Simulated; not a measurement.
**Pd(110) / 3 × (3 Pt(110), 3 Pd(110)) / Pd(110): do interface resistances add?**

Do coherent reflections add up in Pd(110) / 3 × (3 Pt(110), 3 Pd(110)) / Pd(110)?

Calculated with an electronic-structure code; plane-wave DFT, PBE, PAW files; ballistic transport by layer matching (Landauer), zero bias; PAW set soft_1.

**1. Set-up**

The cell holds 28 atoms: 19 Pd and 9 Pt. Cell: a = 2.751 Å, b = 3.890 Å, c = 38.815 Å, α = 90.0°, β = 90.0°, γ = 90.0°. It derives from Pd and Pt. Regions: lead, 13 atoms (13 Pd); films, 15 atoms (9 Pt and 6 Pd). The structure is stacked along c, and the current runs across the ab planes.

**2. With 3 films**

The film is laid into the lead at the lead's in-plane lattice, and the cell closes on the lead's own image. The mesh across the current, 26×18, is finer than the density's, because channels open and close sharply across the zone. Energies from -1 to 1 eV in steps of 0.036 eV cover the slope of the Fermi function at 300 K, so the program can form a conductance.

input.yaml reads:

```yaml
crystal:
  lattice:
    - [2.7505039575, 0.0, 0.0]
    - [0.0, 3.8898, 0.0]
    - [0.0, 0.0, 38.8150454191]
  atoms:
    - { symbol: Pd, position: [0.0, 0.0, 0.0177154498] }
    - { symbol: Pd, position: [0.5, 0.5, 0.0531463495] }
    - { symbol: Pd, position: [0.0, 0.0, 0.0885772491] }
    - { symbol: Pd, position: [0.5, 0.5, 0.1240081487] }
    - { symbol: Pd, position: [0.0, 0.0, 0.1594390484] }
    - { symbol: Pd, position: [0.5, 0.5, 0.194869948] }
    - { symbol: Pt, position: [0.0, 0.0, 0.2307416704] }
    - { symbol: Pt, position: [0.5, 0.5, 0.2670542156] }
    - { symbol: Pt, position: [0.0, 0.0, 0.3033667609] }
    - { symbol: Pd, position: [0.5, 0.5, 0.3392384833] }
    - { symbol: Pd, position: [0.0, 0.0, 0.3746693829] }
    - { symbol: Pd, position: [0.5, 0.5, 0.4101002826] }
    - { symbol: Pt, position: [0.0, 0.0, 0.445972005] }
    - { symbol: Pt, position: [0.5, 0.5, 0.4822845502] }
    - { symbol: Pt, position: [0.0, 0.0, 0.5185970954] }
    - { symbol: Pd, position: [0.5, 0.5, 0.5544688178] }
    - { symbol: Pd, position: [0.0, 0.0, 0.5898997174] }
    - { symbol: Pd, position: [0.5, 0.5, 0.6253306171] }
    - { symbol: Pt, position: [0.0, 0.0, 0.6612023395] }
    - { symbol: Pt, position: [0.5, 0.5, 0.6975148847] }
    - { symbol: Pt, position: [0.0, 0.0, 0.7338274299] }
    - { symbol: Pd, position: [0.5, 0.5, 0.7696991523] }
    - { symbol: Pd, position: [0.0, 0.0, 0.805130052] }
    - { symbol: Pd, position: [0.5, 0.5, 0.8405609516] }
    - { symbol: Pd, position: [0.0, 0.0, 0.8759918513] }
    - { symbol: Pd, position: [0.5, 0.5, 0.9114227509] }
    - { symbol: Pd, position: [0.0, 0.0, 0.9468536505] }
    - { symbol: Pd, position: [0.5, 0.5, 0.9822845502] }
kpoints:
  mp_grid: { grid: [14, 10, 1] }
hamiltonian:
  xc: pbe
  pseudopotentials: { kind: paw, paw: { folder: soft_1 } }
scf:
  occupations: { method: fermi_dirac, width: 0.1 }
output:
  transmission: { leads: [[0, 1]], kmesh: [26, 18], e_range: [-1.0, 1.0], de: 0.036 }
  write_potential: true
  write_density: true
  volumetric_format: npy
  elf: true
```

Started as:

```bash
> dft run input.yaml --threads 4 --pin off --max-ram 8192MiB --backend cpu --events-out ev --progress --plain --runs-dir out
```

Numbers of over 12 decimals in the logs are rounded to 6 here.

The log of the run:

```text
Engine: dft, aarch64-unknown-linux-gnu
Pseudopotentials: kind: paw
Pseudopotential: Pd, paw, valence charge 18, recommended cutoff 420 eV (normal), soft_1/Pd.paw
Pseudopotential: Pt, paw, valence charge 18, recommended cutoff 420 eV (normal), soft_1/Pt.paw
Functional definition: PBE
  parameter kappa = 0.804
  parameter beta = 0.066725
  exchange = pbe_x(kappa = kappa, mu = beta*pi^2/3)
  correlation = pbe_c(beta = beta)
Crystal: 28 atoms, lattice volume = 415.279 Å³
Basis set: ecut = 420 eV, 8137 PW (Γ)
Bands: 303, of which v1, the nominal top of the filled ones, is band 252 counted from 1 (251 counted from 0)
Symmetry: 8 space group operations
Space group: Pmmm (ITA 47), of the structure as read, at distance tolerance 7.5e-5 Å
k-points: 48 of 140
Non-local potential: Pd, projectors of the file, l = 0: 2, l = 1: 2, l = 2: 2, l = 3: 1
Non-local potential: Pt, projectors of the file, l = 0: 3, l = 1: 2, l = 2: 2, l = 3: 1
PAW form: soft (Blöchl's): semilocal exchange-correlation on the pseudo side does not see the compensation charge
PAW one-centre angular grid: Pd, 590 points (default); XC on 64 Gauss nodes
PAW one-centre angular grid: Pt, 590 points (default); XC on 64 Gauss nodes
Initial density: superposition of atomic densities (chi_scale 0.1, normalization cell, long waves of neutral atoms (reshape's long-wave potential 6.76 eV rms, cloud 2.75 Å wide))
Initial wavefunctions: pseudopotential atomic-orbital guess
Functional: x = pbe(κ = 0.804, μ = 0.219515), c = pbe(β = 0.066725)
SCF iter   1: F=—  HF=-245234.686609 eV  |F-HF|=—  |Δ(HF+E_count)|=         —  Δρ=1.70e-1  dr2=2.14e3  ethr=3.10e-3  ⟨swp⟩=4.3  Hψ=42771  notcnv=0  defer=321
preconditioner: auto → Kerker (q_TF=auto, 2.818 Å⁻¹)  [metal: Δε(μ)=0.002 eV  Ē_g=8.566 eV  σ=0.100 eV  W_gap=0.00  n_scr=154 (ndim 8)  ℏωp=30.5 eV  f_vac=0.000  D(μ)=35.99/eV (n_scr^D=418)]
SCF iter   2: F=—  HF=-245213.728472 eV  |F-HF|=—  |Δ(HF+E_count)|=    2.10e1  Δρ=7.37e-2  dr2=4.34e2  ethr=3.10e-3  ⟨swp⟩=2.2  Hψ=25567  notcnv=0  defer=1223
SCF iter   3: F=—  HF=-245208.611391 eV  |F-HF|=—  |Δ(HF+E_count)|=    5.12e0  Δρ=2.38e-2  dr2=1.89e1  ethr=3.10e-3  ⟨swp⟩=2.4  Hψ=22438  notcnv=0  defer=1263
SCF iter   4: F=—  HF=-245208.479163 eV  |F-HF|=—  |Δ(HF+E_count)|=   1.32e-1  Δρ=9.83e-3  dr2=2.02e1  ethr=3.10e-3  ⟨swp⟩=1.1  Hψ=15603  notcnv=0  defer=1270
SCF iter   5: F=—  HF=-245208.456798 eV  |F-HF|=—  |Δ(HF+E_count)|=   2.24e-2  Δρ=3.71e-3  dr2=3.08e0  ethr=3.10e-3  ⟨swp⟩=1.0  Hψ=13220  notcnv=0  defer=1270
SCF iter   6: F=—  HF=-245208.452486 eV  |F-HF|=—  |Δ(HF+E_count)|=   4.31e-3  Δρ=6.54e-4  dr2=4.92e-2  ethr=6.12e-4  ⟨swp⟩=1.0  Hψ=13220  notcnv=0  defer=1323
SCF iter   7: F=—  HF=-245208.452436 eV  |F-HF|=—  |Δ(HF+E_count)|=   5.01e-5  Δρ=3.08e-4  dr2=6.13e-3  ethr=9.76e-6  ⟨swp⟩=1.0  Hψ=13220  notcnv=0  defer=1323
SCF iter   8: F=—  HF=-245208.452400 eV  |F-HF|=—  |Δ(HF+E_count)|=   3.58e-5  Δρ=9.26e-5  dr2=2.51e-3  ethr=1.22e-6  ⟨swp⟩=1.0  Hψ=13220  notcnv=0  defer=1323
SCF iter   9: F=—  HF=-245208.452396 eV  |F-HF|=—  |Δ(HF+E_count)|=   4.48e-6  Δρ=1.44e-5  dr2=5.06e-5  ethr=4.99e-7  ⟨swp⟩=1.0  Hψ=13220  notcnv=0  defer=1323
SCF iter  10: F=—  HF=-245208.451565 eV  |F-HF|=—  |Δ(HF+E_count)|=   8.31e-4  Δρ=6.54e-6  dr2=4.43e-6  ethr=1.00e-8  ⟨swp⟩=1.0  Hψ=14024  notcnv=0  defer=1324
SCF iter  11: F=-245208.451565 eV  HF=-245208.451565 eV  |F-HF|=6.27e-8  |Δ(HF+E_count)|=   1.72e-8  Δρ=2.02e-6  dr2=6.62e-8  ethr=1.98e-11  ⟨swp⟩=8.6  Hψ=46007  notcnv=0
SCF 1 converged in 11 iterations: F = -245208.451565 eV  dr2 = 6.62e-8
  greatest PAW one-centre occupation: 1.000 electrons in one spin orbital (limit 2), on the Pt atom at site 13 (counted from 0), in its partial waves of l = 0
transmission: 1064 of 10640 steps passed
transmission: 2128 of 10640 steps passed
[...]
transmission: 10640 of 10640 steps passed
SCF converged after 11 iterations
Free energy (F): -245208.451565 eV
Harris-Foulkes:  -245208.451565 eV  (|F-HF|=6.27e-8)
Internal energy: -245206.789323 eV  (E = F + TS)
E sigma→0 (E₀):  -245207.620444 eV
Entropy (-TS):   -1.662242 eV (-59.366 meV/atom)
Fermi energy:    20.914647 eV
--- Per-component energies (eV) ---
  E_band       = -3786.352687
  E_kinetic    = 13900.856128
  E_local      = -47740.378260  (includes V_loc(G=0)·N_el)
  E_nonlocal   = 8876.037313
  E_hartree    = 18958.088774
  E_xc         = -4728.934668
  E_vxc        = -5779.512352  (∫ρ·V_xc dr)
  E_paw        = -157758.726238  (= ΣΔE_a)
  E_vpaw       = -10959.547282  (= ΣTr[D̂ρ^β])
  E_aug_tail   = 0.015179  (compensation charges beyond the density's cutoff)
  E_ewald      = -76713.747550
  E_smearing   = -1.662242  (= −TS)
  E_closure    = -0.000000  (closes the sum)
  Σ components = -245208.451565   (vs F -245208.451565, Δ=0.00e0)
--- Band table (eV; the first three rows and the last of 48) ---
  k-point 0: bands = [... 248 lower, 20.7447, 20.7541, 20.7640, 20.7950, 20.8303, 20.8506, 20.8664, 20.8749, ... 47 higher]
  k-point 1: bands = [... 248 lower, 20.6435, 20.6471, 20.7097, 20.7267, 20.8130, 20.8243, 20.8353, 20.9225, ... 47 higher]
  k-point 2: bands = [... 248 lower, 20.6379, 20.6523, 20.6560, 20.6644, 20.7438, 20.7462, 20.7730, 20.9012, ... 47 higher]
  k-point 47: bands = [... 248 lower, 21.1492, 21.1898, 21.2361, 21.3719, 21.3734, 21.4473, 22.2184, 22.2876, ... 47 higher]
--- Transmission ---
  basis      : 93 plane waves across, 76 finite elements along
  points     : 140, standing for a mesh of 26 x 18
  filling    : by the input's occupations and mesh, since the crystals that have channels conduct as metals do. If one of these is a semiconductor, that mesh has misplaced its level
  energies   : 56 from -1.000000 to 0.980000 eV about the Fermi level, 0.036000 eV apart; the leads are filled to 0.000000 eV, and channels, transmission and decay are at 0.008000 eV
  crystal 0  : Pd2, at the sites [0, 1], period 2.7505 Å, over 17.88 Å; its Hamiltonian steps by up to 1.2 meV
    offset         : up to 0.0000 Å between an atom of the period and one for which it stands
    filled         : 29.4 meV over the level at which it is neutral
    channels       : 2.198718e0 a spin
    conductance    : 1.6314e15 S/m² at 300 K; may be off by some 0.0 % by where its bands' edges are placed, 3.7 % from the k-mesh, 9.6 % from the distance to neutral
    slowest decay  : 0.0172 /Å at (0.3462, 0.4444)
  junction   : crystal 0 to crystal 0, -0.00 to 36.06 Å
    transmission   : 1.401939e0 a spin
    conductance    : 1.0461e15 S/m² at 300 K (1.0373e15 on every other point, 1.0493e15 on every other energy)
    error estimate : 0.3 % from the energy spacing and 6.2 % from band edges of the leads and from resonances (wavevectors taken as independent; lower de), 4.8 % from the k-mesh, 5.4 % from the steps of its leads' Hamiltonians or their offsets (lay more layers), 8.9 % from the distance to neutral
    resistance     : 3.4368e-4 Ω µm² beyond half of each lead's own
```

Run time: 21 min. Hardware: 4 threads of Arm Neoverse V1, shared host; peak memory 4.9 GiB.

In the SCF lines HF is the Harris–Foulkes energy and dr2 the Hartree energy of the density residual, in eV; the loop may stop once dr2 is under the threshold and the program's other checks hold. Hψ counts applications of the Hamiltonian.

This step gave:

```
free energy                                                                : -245208.4516 eV
energy at zero smearing                                                    : -245207.6204 eV
Fermi energy                                                               : 20.91 eV
cell area                                                                  : 10.70 Å²
step of the lead's potential                                               : 1.2 meV
ballistic conductance of the lead                                          : 1.63e15 S/m²
estimated errors of the lead's conductance                                 : 0, 3.7, 9.6 % (band edges, k-mesh, distance from neutral)
lead conductance per cell                                                  : 2.253 G₀
conductance of the junction                                                : 1.05e15 S/m²
junction conductance per cell                                              : 1.445 G₀
estimated errors of the junction's conductance                             : 0.3, 6.2, 4.8, 5.4, 8.9 % (energy step, band edges, k-mesh, leads' steps, distance from neutral)
area resistance that the stack adds (contact term taken off, spin by spin) : 0.3437 fΩ m²
```

Per spin. The transmission, zone mean by energy, zero at the Fermi level:

energy (eV), transmission, zone mean and a bar from the least value:
```
   -1.000       2.38 ########################
   -0.964       2.43 #########################
   -0.892       2.44 #########################
   -0.856       2.44 #########################
   -0.784       2.49 ##########################
   -0.748       2.55 ###########################
   -0.676       2.60 ############################
   -0.640       2.60 ############################
   -0.568       2.61 ############################
   -0.532       2.65 ############################
   -0.460       2.74 ##############################
   -0.424       2.75 ##############################
   -0.352       2.75 ##############################
   -0.316       2.65 ############################
   -0.244       2.49 ##########################
   -0.208       2.39 ########################
   -0.136       2.04 ###################
   -0.100       1.89 #################
   -0.028       1.57 ############
    0.008       1.40 #########
    0.080       1.15 #####
    0.116       1.05 ####
    0.188       1.03 ####
    0.224       0.98 ###
    0.296       0.79 
    0.332       0.80 
    0.404       0.84 #
    0.440       0.84 #
    0.512       0.84 #
    0.548       0.85 #
    0.620       0.86 #
    0.656       0.86 #
    0.728       0.88 #
    0.764       0.87 #
    0.836       0.88 #
    0.872       0.88 #
    0.944       0.90 ##
    0.980       0.92 ##
```

Per spin. The open channels, zone mean, lead by energy, zero at the Fermi level:

energy (eV), open channels, zone mean, lead and a bar from the least value:
```
   -1.000       3.02 ###########################
   -0.892       2.99 ##########################
   -0.820       2.99 ##########################
   -0.712       2.97 ##########################
   -0.640       3.03 ###########################
   -0.532       3.15 ############################
   -0.424       3.20 #############################
   -0.352       3.21 #############################
   -0.244       3.29 ##############################
   -0.136       3.17 ############################
   -0.064       2.78 ########################
    0.008       2.20 ################
    0.044       1.93 #############
    0.116       1.67 #########
    0.224       1.39 ######
    0.332       0.93 
    0.404       0.96 
    0.512       0.97 #
    0.620       0.99 #
    0.692       1.01 #
    0.800       1.03 #
    0.872       1.06 ##
    0.980       1.11 ##
```

Transmission over k1 and k2. At 0.0080 eV from the Fermi level.

Ten even steps from '_' (0.00) to '@' (3.00):
```
__++**--__::--::----====--++--====----::--::__--**++
====****--------..____==::++::==____..--------****==
::::++++--====__::::----==++==----::::__====--++++::
------**++++%%%%##==------++------==##%%%%++++**----
**----++**++==##++****--######--****++##==++**++----
****--==--::------++++%%%%**%%%%++++------::--==--**
****--==**++----++********@@********++----++**==--**
@@%%::----==----==******@@%%@@******==----==----::%%
##**==__==========******%%##%%******==========__==**
@@%%::----==----==******@@%%@@******==----==----::%%
****--==**++----++********@@********++----++**==--**
****--==--::------++++%%%%**%%%%++++------::--==--**
**----++**++==##++****--######--****++##==++**++----
------**++++%%%%##==------++------==##%%%%++++**----
::::++++--====__::::----==++==----::::__====--++++::
====****--------..____==::++::==____..--------****==
__++**--__::--::----====--++--====----::--::__--**++
__++**--________**++**--++**++--**++**________--**++
```
Columns: k1 (b1) from -0.5 to 0.462; rows upwards: k2 (b2) from -0.5 to 0.444.

Open channels over k1 and k2. At 0.0080 eV from the Fermi level.

Ten even steps from '0' (0.00) to '9' (6.00):
```
33330111133333333311110333
33351111111333331111111533
33351333111136311113331533
96355566631115111366655536
33335556333155513336555333
33335553333665663333555333
33335555333335333335555333
66335555333355533335555336
66635555533355533355555366
66335555333355533335555336
33335555333335333335555333
33335553333665663333555333
33335556333155513336555333
96355566631115111366655536
33351333111136311113331533
33351111111333331111111533
33330111133333333311110333
33330000333333333330000333
```
Columns: k1 (b1) from -0.5 to 0.462; rows upwards: k2 (b2) from -0.5 to 0.444.

Valence density in the ca plane at fractional y = 0.000, with atoms of Pd and Pt within 0.2 Å of it. It is the smooth field of the valence electrons, not physical close to the nuclei.

Values in e/Å³, 5 rows by 16 columns, each cell a mean:
```
 9  2  2  8  1  4  7  0  5  4  1  7  3  1  9  1
 1  0  0  1  0  1  1  0  1  1  0  1  1  0  1  0
 0  0  0  0  0  0  0  0  0  0  0  0  0  0  0  0
 3  1  1  3  0  1  2  0  2  2  0  3  1  0  3  0
12  2  3 11  1  6  9  1  7  5  1  8  3  1 12  2
```
Columns run along c (16.0 Å, from fractional 0.01 to 0.42 of the cell), rows up along a (2.8 Å). Atoms in or near the plane, at fractional coordinates: Pd at (0.02, 0.00), Pd at (0.09, 0.00), Pd at (0.16, 0.00), Pt at (0.23, 0.00), Pt at (0.30, 0.00), Pd at (0.37, 0.00).

Electrostatic potential energy in the ca plane at fractional y = 0.000, with atoms of Pd and Pt within 0.2 Å of it. With pseudopotentials it is smooth inside the atoms' cores, unlike the true potential.

Ten even steps from '0' (-53 eV) to '9' (24 eV), each cell a mean:
```
20258984103799730148984101489830016997301479
54479997445899864469997323799963248998644699
87899999878999987899999777999987789999878999
99999999999999999999999999999999999999999999
98999999989999998999999888999998899999989999
65689998657999975689998545899975468999756799
32369985224799742258995102599841026998422589
10148984002699620047983000489720015897200379
```
Columns run along c (16.0 Å, from fractional 0.01 to 0.42 of the cell; values clipped at the 3rd and 97th percentile), rows up along a (2.8 Å). Atoms in or near the plane, at fractional coordinates: Pd at (0.02, 0.00), Pd at (0.09, 0.00), Pd at (0.16, 0.00), Pt at (0.23, 0.00), Pt at (0.30, 0.00), Pd at (0.37, 0.00).

ELF in the ca plane at fractional y = 0.000, with atoms of Pd and Pt within 0.2 Å of it. It is the smooth field of the valence electrons, not physical close to the nuclei.

Ten even steps from '0' (0.13) to '9' (0.60), each cell a mean:
```
53462136435511463463237999732489996324633632
66641115666311366652125888521368884212666521
34310012343100123320013444210134442101233200
11110001111000011110002332100023321000111100
12210001221100112210012333200123332100122100
55531114555211255541124676411256763211555411
64562126546411464562137999722389996313645631
42363136324511552253238999732489996324522532
```
Columns run along c (16.0 Å, from fractional 0.01 to 0.42 of the cell), rows up along a (2.8 Å). Atoms in or near the plane, at fractional coordinates: Pd at (0.02, 0.00), Pd at (0.09, 0.00), Pd at (0.16, 0.00), Pt at (0.23, 0.00), Pt at (0.30, 0.00), Pd at (0.37, 0.00).

The lead's potential steps by 1.2 meV from period to period, small in itself. The program estimates the junction's conductance to 4.8 % from the k-mesh, 8.9 % from the leads' distance from neutral and 5.4 % from their steps.

By hand: 1/G − 1/G_lead = 1/1.046 − 1/1.631 = 0.343 fΩ m² with G in 10¹⁵ S/m².

(Part 1 of 2 ends here.)

[Logs are printed without paths, hosts, clocks, repeated set-up lines and the standing remarks that a program may print on its own settings, such as how far it seeks lower states.]

[Hosts, paths, dates, database ids (printed as entryN), source tags and the programs' standing remarks are cut or masked in the printed files.]
